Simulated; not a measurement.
# Te2As (built on the sites of a database entry of BiO2): phonon inputs changed

Wanted: the effect of changed and faulty phonon settings on Te2As (built on the sites of a database entry of BiO2).

Main program and level: unnamed code; DFT LDA, scalar-relativistic, plane waves, PAW.

The structure was built from a prototype and need not be the compound's stable phase.

## Step 1: The starting structure

It takes space group Fm-3m (No. 225, cubic). The conventional cell has a = 6.936 Å, b = 6.936 Å, c = 6.936 Å, α = 90.00°, β = 90.00°, γ = 90.00°. As has 8 Te at 3.00 Å nearest. Nearest to Te lie 4 As at 3.00 Å. Farther neighbours and most contacts between anions are not listed.

Structure file:

```cif
data_structure
_symmetry_space_group_name_H-M 'Fm-3m'
_symmetry_Int_Tables_number 225
_cell_length_a 6.9365
_cell_length_b 6.9365
_cell_length_c 6.9365
_cell_angle_alpha 90.000
_cell_angle_beta 90.000
_cell_angle_gamma 90.000
_cell_volume 333.74
loop_
_atom_site_label
_atom_site_type_symbol
_atom_site_symmetry_multiplicity
_atom_site_Wyckoff_symbol
_atom_site_fract_x
_atom_site_fract_y
_atom_site_fract_z
_atom_site_occupancy
As1 As 4 a 0.00000 0.00000 0.00000 1
Te1 Te 8 c 0.25000 0.25000 0.75000 1
```

## Step 2: Zone-centre response

The cell comes from relaxations at this level that are not shown. The zone centre comes first: it holds the modes that light can see, as far as symmetry allows. No field response is asked, since the mesh shows no gap.

File input.yaml:

```yaml
crystal:
  lattice:
    - [0.0, 3.4682328996, 3.4682328996]
    - [3.4682328996, 0.0, 3.4682328996]
    - [3.4682328996, 3.4682328996, 0.0]
  atoms:
    - { symbol: As, position: [0.0, 0.0, 0.0] }
    - { symbol: Te, position: [0.75, 0.75, 0.75] }
    - { symbol: Te, position: [0.25, 0.25, 0.25] }
kpoints:
  mp_grid: { grid: [10, 10, 10] }
hamiltonian:
  xc: lda
scf:
  occupations: { method: methfessel_paxton, width: 0.15 }
output:
  eigenvalues: true
phonons:
  method: dfpt
```

Launch:

```sh
$ dft run input.yaml --threads 8 --pin off --max-ram 14336MiB --backend cpu --events-out ev --progress --plain --runs-dir out
```

Numbers of over 12 decimals in the logs are rounded to 6 here.

What it wrote:

```text
zone centre: on kpoints.mp_grid the ground state, and the responses unless they are solved on pairs of k-points, stand on 102 of the mesh's 1000 k-points, reduced under 8 symmetry operations, with k and −k counted as one. Each operation leaves every solved displacement unchanged or reverses it
Engine: dft, aarch64-unknown-linux-gnu
Pseudopotentials: kind: paw
Pseudopotential: As, paw, valence charge 15, recommended cutoff 420 eV (normal), As.paw
Pseudopotential: Te, paw, valence charge 16, recommended cutoff 420 eV (normal), Te.paw
Functional definition: SPW92
  exchange = slater_x
  correlation = pw_c
Crystal: 3 atoms, lattice volume = 83.436 Å³
Basis set: ecut = 420 eV, 1639 PW (Γ), exchange–correlation on 72×72×72 points (8 copies of the dense FFT grid, shifted against one another)
Bands: 29, of which v1, the nominal top of the filled ones, is band 24 counted from 1 (23 counted from 0)
Symmetry: 48 space group operations
k-points: 102 of 1000 (irreducible under 8 space group operations, time reversal used)
Non-local potential: As, projectors of the file, l = 0: 2, l = 1: 2, l = 2: 3, l = 3: 1
Non-local potential: Te, projectors of the file, l = 0: 2, l = 1: 2, l = 2: 2, l = 3: 2
PAW form: soft (Blöchl's): semilocal exchange-correlation on the pseudo side does not see the compensation charge
PAW frozen core: As, regenerated for the run's functional, and the local potential with it (the file was generated under x = pbe(κ = 0.804, μ = 0.219515), c = pbe(β = 0.066725))
PAW frozen core: Te, regenerated for the run's functional, and the local potential with it (the file was generated under x = pbe(κ = 0.804, μ = 0.219515), c = pbe(β = 0.066725))
PAW one-centre angular grid: As, 590 points (default); XC on 64 Gauss nodes
PAW one-centre angular grid: Te, 590 points (default); XC on 64 Gauss nodes
Initial density: superposition of atomic densities (neutral atoms: chi_scale 0, normalization atom), corrected by the library's trained network
Initial wavefunctions: pseudopotential atomic-orbital guess
Functional: x = slater, c = lda
SCF iter   1: F=—  HF=-18427.063834 eV  |F-HF|=—  |Δ(HF+E_count)|=         —  Δρ=6.42e-3  dr2=5.29e-2  ethr=1.77e-3  ⟨swp⟩=6.6  Hψ=12808  notcnv=0
preconditioner: auto → LDOS  [metal: Δε(μ)=0.044 eV  Ē_g=9.076 eV  σ=0.150 eV  W_gap=0.24  n_scr=14 (ndim 8)  ℏωp=16.8 eV  f_vac=0.052  D(μ)=2.75/eV (n_scr^D=14)  β→1.0]
SCF iter   2: F=—  HF=-18427.047264 eV  |F-HF|=—  |Δ(HF+E_count)|=   1.66e-2  S|Δr|=    0.00e0  Δρ=9.47e-4  dr2=8.46e-4  ethr=1.13e-4  ⟨swp⟩=1.3  Hψ=3809  notcnv=0  defer=1
SCF iter   3: F=—  HF=-18427.047224 eV  |F-HF|=—  |Δ(HF+E_count)|=   3.97e-5  S|Δr|=    0.00e0  Δρ=4.50e-4  dr2=2.26e-4  ethr=1.80e-6  ⟨swp⟩=3.0  Hψ=6196  notcnv=0  defer=1
SCF iter   4: F=—  HF=-18427.046860 eV  |F-HF|=—  |Δ(HF+E_count)|=   3.65e-4  S|Δr|=    0.00e0  Δρ=1.40e-4  dr2=1.25e-5  ethr=4.81e-7  ⟨swp⟩=2.0  Hψ=4254  notcnv=0  defer=1
SCF iter   5: F=—  HF=-18427.046859 eV  |F-HF|=—  |Δ(HF+E_count)|=   8.04e-7  S|Δr|=    0.00e0  Δρ=1.78e-5  dr2=3.45e-7  ethr=2.66e-8  ⟨swp⟩=2.0  Hψ=4242  notcnv=0  defer=1
SCF iter   6: F=—  HF=-18427.046859 eV  |F-HF|=—  |Δ(HF+E_count)|=   5.33e-7  S|Δr|=    0.00e0  Δρ=3.31e-6  dr2=1.05e-8  ethr=7.33e-10  ⟨swp⟩=2.6  Hψ=5329  notcnv=0  defer=1
SCF iter   7: F=—  HF=-18427.046859 eV  |F-HF|=—  |Δ(HF+E_count)|=   1.84e-9  S|Δr|=    0.00e0  Δρ=7.55e-7  dr2=3.75e-10  ethr=2.24e-11  ⟨swp⟩=2.0  Hψ=5282  notcnv=0  defer=1
SCF iter   8: F=—  HF=-18427.046859 eV  |F-HF|=—  |Δ(HF+E_count)|=  2.55e-10  S|Δr|=    0.00e0  Δρ=1.50e-7  dr2=1.37e-11  ethr=1.00e-12  ⟨swp⟩=2.0  Hψ=5283  notcnv=0  defer=1
SCF iter   9: F=-18427.046859 eV  HF=-18427.046859 eV  |F-HF|=0.00e0  |Δ(HF+E_count)|=    0.00e0  S|Δr|=    0.00e0  Δρ=2.09e-8  dr2=2.73e-13  ethr=1.00e-12  ⟨swp⟩=9.3  Hψ=13807  notcnv=0
SCF 1 converged in 9 iterations: F = -18427.046859 eV  dr2 = 2.73e-13
  greatest PAW one-centre occupation: 0.999 electrons in one spin orbital (limit 2), on the As atom at site 0 (counted from 0), in its partial waves of l = 2
DFPT response loops at Γ: preconditioner auto → Kerker (q_TF=auto, 2.479 Å⁻¹) (partly filled bands, converged f_vac=0.054); β = 1.00, the filter's whole step (`scf.mixing.beta` (0.50) is not read by the response loops under this deck's `scf.mixing.preconditioner`; to damp them name `kerker` or `kerker_dos`, under which they read `scf.mixing.beta`, and type it under 1.00, their step now; both keys bind the ground state too); Broyden in place of MSR1
SCF converged after 9 iterations
Stability not checked: this state was not tested for a lower state beside it, because cold or Methfessel-Paxton smearing, or corrected tetrahedra, fill the levels in a way that the test cannot read (fill_not_monotonic; see scf.lower_state_search)
Free energy (F): -18427.046859 eV
Harris-Foulkes:  -18427.046859 eV  (|F-HF|=0.00e0)
Internal energy: -18427.042062 eV  (E = F + TS)
E sigma→0 (E₀):  -18427.045659 eV
Entropy (-TS):   -0.004797 eV (-1.599 meV/atom)
Fermi energy:    10.090676 eV
--- Per-component energies (eV) ---
  E_band       = -739.556713
  E_kinetic    = 466.670018
  E_local      = -4168.072017  (includes V_loc(G=0)·N_el)
  E_nonlocal   = -1275.892505
  E_hartree    = 2530.953378
  E_xc         = -327.378373
  E_vxc        = -289.985062  (∫ρ·V_xc dr)
  E_paw        = -10771.204823  (= ΣΔE_a)
  E_vpaw       = -534.183626  (= ΣTr[D̂ρ^β])
  E_aug_tail   = -0.000290  (compensation charges beyond the density's cutoff)
  E_ewald      = -4885.550002
  E_core_change = 3.432552  (= ΣΔE_core)
  E_smearing   = -0.004797  (= −TS)
  E_closure    = -0.000000  (closes the sum)
  Σ components = -18427.046859   (vs F -18427.046859, Δ=0.00e0)
--- Band table (eV; the first three rows and the last of 102) ---
  k-point 0: bands = [... 20 lower, 6.5760, 6.9472, 6.9472, 6.9472, 11.0469, 11.0469, 11.0469, 14.3117, ... 1 higher]
  k-point 1: bands = [... 20 lower, 6.3321, 7.1930, 7.1930, 7.8311, 10.9414, 10.9626, 10.9626, 14.6932, ... 1 higher]
  k-point 2: bands = [... 20 lower, 6.0765, 7.4542, 7.4542, 8.9371, 10.9034, 10.9272, 10.9272, 15.6255, ... 1 higher]
  k-point 101: bands = [... 20 lower, 7.2361, 7.3652, 10.6870, 10.8355, 11.2878, 11.8783, 12.0797, 15.8743, ... 1 higher]
--- Phonons (Γ-DFPT): 2 representative perturbations + reference, on 102 of 1000 k-points (Σ response iterations 6) ---
  k mesh reduced under 8 symmetry operations, with k and −k counted as one. Each operation leaves every solved displacement unchanged or reverses it
  ASR residual: 4.449e-5 → 0.000e0 eV/Å²; symmetrization residual: 7.891e-7 eV/Å²
  ASR residual per site (eV/Å²): 4.45e-5 1.56e-5 1.56e-5
  Γ frequencies (cm⁻¹): 0.00 0.00 0.00 50.11 50.11 50.11 84.47 84.47 84.47
  non-analytic LO–TO correction: not included (Born effective charges unavailable; polar crystals: no LO–TO splitting at Γ)
```

The job ended after 11 s (8 threads of Arm Neoverse V1, shared host; peak memory 1 GiB).

The column dr2 measures how far the density is from self-consistency, as an energy; F and HF (Harris–Foulkes) agree once it is small.

Numbers from this step:

```yaml
volume_per_atom: 27.81 Å³
gap_on_the_k_mesh: 0 eV
sum_rule_residual_before_enforcement: 4.45e-5 eV/Å²
point_group: m-3m
highest_optical_mode_at_the_zone_centre_no_lo_to_term: 84.47 cm⁻¹
lowest_optical_zone_centre_mode: 50.11 cm⁻¹
```

Patterns of degenerate modes are one choice out of their space. Modes at Γ, with each element's share of the kinetic energy:

| mode | frequency (cm⁻¹) | symmetry | As % | Te % |
| --- | --- | --- | --- | --- |
| 1 | 0.0 | acoustic | 23 | 77 |
| 2 | 0.0 | acoustic | 23 | 77 |
| 3 | 0.0 | acoustic | 23 | 77 |
| 4 | 50.1 | T1u | 77 | 23 |
| 5 | 50.1 | T1u | 77 | 23 |
| 6 | 50.1 | T1u | 77 | 23 |
| 7 | 84.5 | T2g | 0 | 100 |
| 8 | 84.5 | T2g | 0 | 100 |
| 9 | 84.5 | T2g | 0 | 100 |

Displacements in mode 4 (50.1 cm⁻¹), the largest set to 1:
```
As1  0.00  0.00  1.00
Te2  0.00  0.00 -0.29
Te3  0.00  0.00 -0.29
```

Displacements in mode 8 (84.5 cm⁻¹), the largest set to 1:
```
As1  0.00  0.00  0.00
Te2  0.00 -0.58 -1.00
Te3  0.00  0.58  1.00
```

Before it was imposed, the acoustic sum rule was missed by 4.4e-5 eV/Å². Small misses are needed for a sound result but don't prove that mesh and cutoff are converged. The lowest optical mode is real, 50.1 cm⁻¹.

## Step 3: Response at finite wavevector

Stability and thermal properties need the whole zone. Linear response on a 2×2×2 q mesh gives force constants as far as a supercell of that size would.

input.yaml: that of step 2 with these lines changed.

```diff
@@ -19 +19,8 @@
   method: dfpt
+  qmesh: [2, 2, 2]
+  temperatures: { t_max: 1000, t_step: 50 }
+  qpath:
+    path:
+      - [[0.0, 0.0, 0.0], [0.5, 0.0, 0.5], [0.625, 0.25, 0.625]]
+      - [[0.375, 0.375, 0.75], [0.0, 0.0, 0.0], [0.5, 0.5, 0.5], [0.5, 0.25, 0.75], [0.5, 0.0, 0.5]]
+    npoints: 10
```

What it wrote:

```text
[...]
Crystal: 3 atoms, lattice volume = 83.436 Å³
Basis set: ecut = 420 eV, 1639 PW (Γ), exchange–correlation on 72×72×72 points (8 copies of the dense FFT grid, shifted against one another)
Bands: 29, of which v1, the nominal top of the filled ones, is band 24 counted from 1 (23 counted from 0)
Symmetry: 48 space group operations
k-points: 47 of 1000
[...]
SCF iter   1: F=—  HF=-18427.063825 eV  |F-HF|=—  |Δ(HF+E_count)|=         —  Δρ=6.42e-3  dr2=5.28e-2  ethr=1.77e-3  ⟨swp⟩=6.6  Hψ=5883  notcnv=0
[...]
SCF iter   9: F=-18427.046859 eV  HF=-18427.046859 eV  |F-HF|=3.64e-12  |Δ(HF+E_count)|=    0.00e0  S|Δr|=    0.00e0  Δρ=2.30e-8  dr2=3.15e-13  ethr=1.00e-12  ⟨swp⟩=9.4  Hψ=6391  notcnv=0
SCF 1 converged in 9 iterations: F = -18427.046859 eV  dr2 = 3.15e-13
[...]
phonons: the bands overlap, so this run is a metal and interpolates without the dipole-dipole term. If the crystal is really an insulator or semiconductor, its LO-TO splitting is missing
NSCF: frozen V_eff on 47 k-points
WARN: eigensolver did not converge in 2 slots of this pass, the one above among them; of largest residual over every band (k=29): 1 band(s) unlocked (lowest unlocked band 28, counted from 0; max residual 3.27e-4 eV among the unlocked bands, 3.27e-4 eV over every band); of lowest unlocked band (k=26): band 28
[...]
DFPT response loops at q = (0, 0, 0) (fractional): preconditioner auto → Kerker (q_TF=auto, 2.479 Å⁻¹) (partly filled bands, converged f_vac=0.054); β = 1.00, the filter's whole step (`scf.mixing.beta` (0.50) is not read by the response loops under this deck's `scf.mixing.preconditioner`; to damp them name `kerker` or `kerker_dos`, under which they read `scf.mixing.beta`, and type it under 1.00, their step now; both keys bind the ground state too); Broyden in place of MSR1
[...]
SCF converged after 9 iterations
[...]
Free energy (F): -18427.046859 eV
[...]
Internal energy: -18427.042062 eV  (E = F + TS)
E sigma→0 (E₀):  -18427.045659 eV
Entropy (-TS):   -0.004797 eV (-1.599 meV/atom)
Fermi energy:    10.090676 eV
[...]
--- Band table (eV; the first three rows and the last of 47) ---
  k-point 0: bands = [... 20 lower, 6.5760, 6.9472, 6.9472, 6.9472, 11.0469, 11.0469, 11.0469, 14.3117, ... 1 higher]
  k-point 1: bands = [... 20 lower, 6.3321, 7.1930, 7.1930, 7.8311, 10.9414, 10.9626, 10.9626, 14.6932, ... 1 higher]
  k-point 2: bands = [... 20 lower, 6.0765, 7.4542, 7.4542, 8.9371, 10.9034, 10.9272, 10.9272, 15.6255, ... 1 higher]
  k-point 46: bands = [... 20 lower, 7.2361, 7.3652, 10.6870, 10.8355, 11.2878, 11.8783, 12.0797, 15.8743, ... 1 higher]
--- Phonons (Γ-DFPT): 2 representative perturbations + reference (Σ response iterations 6) ---
  ASR residual: 4.795e-5 → 0.000e0 eV/Å²; symmetrization residual: 6.995e-7 eV/Å²
  ASR residual per site (eV/Å²): 4.79e-5 2.18e-5 2.18e-5
  Γ frequencies (cm⁻¹): 0.00 0.00 0.00 50.11 50.11 50.11 84.47 84.47 84.47
--- Phonons (arbitrary-q DFPT): 3 irreducible q on the 2×2×2 mesh ---
  q = [0.0000, 0.0000, 0.0000] (star 1, of the zone-centre solve; hermiticity 7.74e-7, symmetrization 2.30e-11): -0.00 0.00 0.00 50.11 50.11 50.11 84.47 84.47 84.47
  q = [0.0000, 0.0000, -0.5000] (star 4, 2 solved perturbations on 282 of 1000 k-point pairs; hermiticity 8.95e-6, symmetrization 3.28e-11): -51.25 -38.26 -38.26 25.66 25.66 49.34 49.34 75.05 91.95
  q = [0.0000, -0.5000, -0.5000] (star 3, 4 solved perturbations in 546 linear systems a pass and spin channel, the states on 171 of 1000 k-point pairs; hermiticity 3.12e-6, symmetrization 2.81e-12): -72.46 -61.19 -61.19 43.50 43.50 62.92 86.98 86.98 108.26
  sum rule: each row above includes the acoustic sum rule's correction from the zone centre's row sums; it moved no ω² by more than (0.42 cm⁻¹)²
  mesh force constants: q→R imaginary residual 1.12e-16; ASR residual 4.795e-5 → 0.000e0 eV/Å²; symmetrization residual 2.220e-15 eV/Å²
  interpolated dispersion: 62 rows × 9 modes
  density of states and harmonic sums: on the 16×16×16 q-mesh, interpolated from the force constants of a 2×2×2 supercell (no non-analytic term)
  largest difference from the sums on the solved wave vectors: F 1.44e-2 eV, S 4.14e-5 and C_V 1.54e-5 eV/K
  zero-point energy: 0.021617 eV/cell   skipped modes (ω ≤ 0): 431, of them read as no rigid motion or as one in doubt: 428 (3.178e0 modes/cell left out, lowest -72.46 cm⁻¹)   left out of the sums: 3.53e-1 of the cell's modes: C_V's classical limit lies that fraction below 3 k_B per atom; for a crystal, a wire or a layer, F and S can be off by more, and a phonons.interpolated_qmesh denser along its periods is the remedy for the sampling
```

Run time: 52 s. Hardware: 8 threads; peak memory 1.8 GiB; 6.6 min of CPU time.

This step gave:

```
sum-rule residual before enforcement                    : 4.79e-5 eV/Å²
lowest frequency on the path                            : -72.46 cm⁻¹
highest frequency on the path or at a solved wavevector : 108.3 cm⁻¹
lowest mode on the q mesh (acoustic modes at Γ apart)   : -72.46 cm⁻¹
```

Frequencies (cm⁻¹) solved at each irreducible wavevector; negative means imaginary. Frequencies by wavevector, by row:

```csv
q in reciprocal lattice units,star,mode 1,mode 2,mode 3,mode 4,mode 5,mode 6,mode 7,mode 8,mode 9
0 0 0,1,0,0,0,50.1,50.1,50.1,84.5,84.5,84.5
0 0 -0.5,4,-51.2,-38.3,-38.3,25.7,25.7,49.3,49.3,75,92
0 -0.5 -0.5,3,-72.5,-61.2,-61.2,43.5,43.5,62.9,87,87,108.3
```

Symmetry leaves 3 wavevectors to solve. The lowest mode among them, the acoustic zeros apart, lies at q = (0, -0.5, -0.5) and is imaginary, 72.5i cm⁻¹, so the energy falls along it.

(Part 1 of 2 ends here.)

[Logs are printed without paths, hosts, clocks, repeated set-up lines and the standing remarks that a program may print on its own settings, such as how far it seeks lower states.]

[Hosts, paths, dates, database ids (printed as entryN), source tags and the programs' standing remarks are cut or masked in the printed files.]
